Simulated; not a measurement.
Entries from a set of simulations; values are calculated unless marked as measured.

## I(V) of Re(0001) / 5.0 Å / 1 layer Zn(0001) / 5.0 Å / Re(0001)

The cell holds 23 atoms: 22 Re and 1 Zn. Its edges and angles: a = 2.761 Å, b = 2.761 Å, c = 68.582 Å, α = 90.0°, β = 90.0°, γ = 120.0°. It derives from Re and Zn. Regions: left lead, 11 atoms (11 Re); right lead, 11 atoms (11 Re); film, 1 atom (1 Zn). Vacuum lies along c.

```
method                                   : plane-wave DFT, PBE, PAW files; density and current solved under bias between two reservoirs (Landauer), atoms on ideal sites; PAW set soft_1
program                                  : unnamed code
settings of one run                      : cutoff 420 eV, 8×8×1 k-mesh, Fermi-Dirac occupations, smearing width 0.1 eV, lead face Re(0001), film Zn(0001), film layers 1, gap left 5 Å, gap right 5 Å, PAW set soft 1
cost                                     : 2 runs, 17 min in all on 4 threads of Arm Neoverse V2, shared host (the runs of this entry)
notes                                    : The program’s warnings: xc potential rough in thin density. On every other k-point the current without the probe differs by up to 8.4 % (at 0.5 V), a sign, though no proof, that the mesh serves. Spin-orbit coupling is left out, which matters for Re.
conductance at 0 V, with the probe       : 4.0e13 S/m²
current density at 0.5 V, with the probe : 1.53e13 A/m²
voltage drop at 0.5 V, with the probe    : 0.480 V
```

With the voltage probe the junction passes 1.5e13 A/m² at 0.5 V and has a conductance of 4.0e13 S/m² at 0 V. With 0.034 G0 per surface cell the junction is in the tunnelling regime.

[Logs are printed without paths, hosts, clocks, repeated set-up lines and the standing remarks that a program may print on its own settings, such as how far it seeks lower states.]

[Hosts, paths, dates, database ids (printed as entryN), source tags and the programs' standing remarks are cut or masked in the printed files.]
